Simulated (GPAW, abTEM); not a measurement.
## WSe2 monolayer, Ta on a W site: independent atoms against a DFT potential

Question: image and diffraction simulations usually add up neutral spherical atoms. How large is the error for a WSe2 monolayer, Ta on a W site, in scanning-probe images and phase-contrast images?

The sheet lies in the middle of a cell with vacuum above and below. All numbers are calculated.

### 1. Relax the structure

The density hangs on the geometry, so the atoms are relaxed first, from slightly displaced sites so that no symmetry traps them, in the host's fixed cell.

Settings: GPAW 26.7.0, PBE, 400 eV, 1×1×1 k-points, Fermi–Dirac width 0.05 eV, spin-polarised, BFGS to 0.05 eV/Å.

```console
$ OMP_NUM_THREADS=1 mpirun -n 4 gpaw python run.py > gpaw.log
```

```text
BFGS:    0     -240.615867        1.062376
BFGS:    1     -240.762292        0.660120
BFGS:    2     -240.876301        0.280445
BFGS:    3     -240.888551        0.227406
...
BFGS:    8     -240.917954        0.080800
BFGS:    9     -240.918822        0.055036
BFGS:   10     -240.919206        0.027750
cell  9.9600 11.5008 12.5600  90.00 90.00 90.00
```

After 10 steps the energy has changed by -0.303 eV; the last force printed is 0.028 eV/Å. It took 19 min on 4 cores of Arm Neoverse N1 (shared host), peak memory 2 GiB.

Shortest distances after relaxation: Se–W 2.538 Å, Se–Ta 2.579 Å, W–W 3.278 Å, Se–Se 3.287 Å.

### 2. Density and charge transfer

Fast electrons feel the potential of the nuclei and of all the electrons, so the PAW density is rebuilt with its core regions. Subtracting spherical free atoms from the same code cancels the cores and leaves the deformation density Δρ, the part due to bonding.

Settings: PBE, 500 eV, 2×1×1 k-points, Fermi–Dirac width 0.05 eV, spin-polarised; supercell of 36 atoms.

```console
$ OMP_NUM_THREADS=1 mpirun -n 4 gpaw python run.py > gpaw.log
```

```text
|iter:   1|       0s | -243.311216 | +0.03 |       |  +3.5983|
|iter:   2|      47s | -243.308995 | -1.30 | -1.14 |  +3.4349|
|iter:   3|      93s | -245.390766 | -0.92 | -1.18 |  +1.9262|
...
|iter:  19|     848s | -241.147839c| -7.11 | -4.52c|  +0.0068|
|iter:  20|     897s | -241.147838c| -7.29 | -4.37c|  +0.0038|
|iter:  21|     924s | -241.147839c| -7.45c| -4.65c|  +0.0017|
```

```text
grid (108, 120, 140)  electrons 1703.000  moved by bonding 7.892 e
deformation density beyond 0.5 A of the nuclei: max 0.122, min -0.118 e/A^3
```

Deformation density in a plane through the shortest contact of the Ta atom at the origin, in 0.01 e/Å³ (clipped at ±99); x from -1.6 to 4.2 Å, y from 2.4 down to -2.4 Å:

```text
 -1  -1  -1   1   .   .   .  -4   4   3   2   3   3   1  -1  -2
 -1  -1   0   3   2  -5  -9  -2   3   2   2   2   1   0  -1  -1
 -1   0   1   6  11   9   3   1   0   1   2   3   1  -1  -1  -2
  0   0   0   2   7   7   3   0   0   1   3   4   1  -1  -2  -2
  1   1  -2  -3   0  -2  -6  -2   1   0  -3  -3  -2  -2  -2  -2
  0  -1  -4  -2   .  -6  -6   1   6  -2 -10   .  -4  -2  -1  -1
 -1  -4  -4   .   .   .  -1   5  12   2   .   .   .   4   0  -1
 -1  -4  -6   3   .  -3  -2   3  10   6  -2   .   9   6   1   0
  1   0  -4  -6  -3  -3  -3   1   4   3   1   4   6   3   1   0
  3   2  -1  -4  -4  -1   0   0   0   0  -1   0   1   1   0   0
  3   2   0  -1  -1   1   1   0  -1  -1  -1  -1   0   0   0   0
  2   1   0  -1  -1   0   0  -1  -1  -1  -1   0   0   0   0   0
  3   0  -1  -2  -2  -1  -1  -1  -1  -1   0   0   0   0   0   0
```

Atoms in or within 0.15 Å of the plane: Se (2.6, 0.0), Ta (0.0, 0.0) Å. Dots mark points within about 0.45 Å of a nucleus; large values next to them are atomic features.

Along the shortest contact from the Ta atom at the map's origin, Ta–Se at 2.58 Å, Δρ is +0.10 e/Å³ at the midpoint and highest, +0.12, 1.49 Å from Ta (points within 0.5 Å of a nucleus left out): a bond charge, the mark of covalency, pulled towards Se. At the midpoints of other shortest contacts it is +0.10 (W–Se, 2.54 Å), +0.02 (W–W, 3.28 Å), 0.00 (Se–Se, 3.29 Å) and +0.02 (W–Ta, 3.33 Å) e/Å³. Point values carry grid noise of about 0.01 e/Å³. The moments given at the start die out. The run needed 21 iterations, 18 min.

Atoms whose charge stands out: Ta36 +0.158, Se16 -0.078, Se23 -0.078, Se25 -0.078, Se22 -0.077, Se24 -0.076 e; averages by element: W +0.105, Se -0.055, Ta +0.158 e.

### 3. Scanning probe: integrated centre of mass and ABF

The integrated centre-of-mass signal follows the projected potential of a thin sample, so it responds to any shift of charge; annular bright field is given beside it. The probe is focused on the sheet.

Settings: abTEM 1.0.9, 80 kV, 2×1×1 cells, grid 168×97, 14 slices, atoms at rest, semi-angle 35 mrad, ABF 18–35 mrad, Gaussian source blur σ = 0.35 Å; iCOM in arbitrary units. Columns, named by their atoms per repeat: Ta (3.32, 5.77), Se2_1st (1.63, 6.73), W_2nd (1.65, 8.65), Se2_3rd (3.32, 9.58), W_far (6.64, 0.01), Se2_far (8.30, 0.96), void (0.00, 7.76) Å; 'void' is a point in the widest open channel, away from the defect; 1st, 2nd and so on count shells round it.

| column | iCOM − void, atoms | bonded | change (%) | ABF, atoms (%) | bonded (%) |
| --- | --- | --- | --- | --- | --- |
| Ta | 0.0339 | 0.0336 | -0.6 | 68.16 | 68.15 |
| Se2_1st | 0.0448 | 0.0441 | -1.7 | 67.51 | 67.53 |
| W_2nd | 0.0341 | 0.0341 | -0.1 | 68.46 | 68.45 |
| Se2_3rd | 0.0445 | 0.0440 | -1.1 | 67.78 | 67.80 |
| W_far | 0.0343 | 0.0343 | +0.2 | 68.47 | 68.46 |
| Se2_far | 0.0444 | 0.0440 | -1.0 | 67.82 | 67.84 |

Against the void, Se2_1st changes by -1.7 % and W_far by +0.2 %. Screening by site charges alone doesn't account for these signs and sizes; the redistribution between atoms, bonds and voids matters as well. At these points the largest ABF change is 0.023 % of the beam. Time: 76 s.

### 4. Phase-contrast images through focus

Defocus sets how strongly, and with which sign, the lens passes each spatial frequency; bonding changes the potential mostly at the lowest ones. Defocus counts from the exit plane, 5.9 Å below the sheet's middle.

Settings: abTEM 1.0.9, 80 kV, 1×1×1 cells, grid 125×144, 14 slices, atoms at rest, Cs -8 μm, focal spread 40 Å, aperture 35 mrad; positive defocus is underfocus. Intensity relative to vacuum, independent atoms / with bonding. Columns, named by their atoms per repeat: Ta (3.32, 5.77), Se2_1st (1.63, 6.73), W_2nd (1.65, 8.65), Se2_3rd (3.32, 9.58), W_far (6.64, 0.01), Se2_far (8.30, 0.96), void (0.00, 7.76) Å; 'void' is a point in the widest open channel, away from the defect; 1st, 2nd and so on count shells round it.

| defocus (Å) | Ta | Se2_1st | W_2nd | Se2_3rd | W_far | void |
| --- | --- | --- | --- | --- | --- | --- |
| -200 | 1.200 / 1.202 | 1.282 / 1.278 | 1.204 / 1.206 | 1.279 / 1.277 | 1.192 / 1.194 | 1.153 / 1.152 |
| -130 | 0.842 / 0.844 | 1.010 / 1.001 | 0.845 / 0.847 | 1.011 / 1.004 | 0.847 / 0.849 | 0.435 / 0.437 |
| -40 | 1.180 / 1.182 | 1.262 / 1.258 | 1.169 / 1.171 | 1.264 / 1.260 | 1.170 / 1.172 | 0.930 / 0.932 |
| 130 | 0.686 / 0.685 | 0.609 / 0.614 | 0.675 / 0.673 | 0.606 / 0.610 | 0.680 / 0.678 | 1.033 / 1.029 |
| 200 | 1.224 / 1.227 | 1.296 / 1.295 | 1.216 / 1.218 | 1.313 / 1.309 | 1.218 / 1.221 | 1.123 / 1.124 |

The largest change at any listed point, and its share of that image's contrast range (maximum minus minimum): 0.004 (1 %) at -200 Å, 0.009 (1 %) at -130 Å, 0.004 (1 %) at -40 Å, 0.005 (1 %) at 130 Å, 0.004 (1 %) at 200 Å.

### 5. Answer

Putting the DFT potential in place of independent atoms changes iCOM column contrast by -1.7 to +0.2 % and phase contrast by up to 1 % of its range. The bond at the defect, Ta–Se, has Δρ = +0.10 e/Å³ at its midpoint, a covalent bond charge. Limits: the bonding term is static and added to Lobato atoms; no inelastic scattering; a small supercell, so defects interact.

[Outputs are excerpts: Python notices, other lines and further rows are left out; steps that failed or that the build refused (PBEsol, TPSS) are not shown.]

[Logs are printed without paths, hosts, clocks, repeated set-up lines and the standing remarks that a program may print on its own settings, such as how far it seeks lower states.]
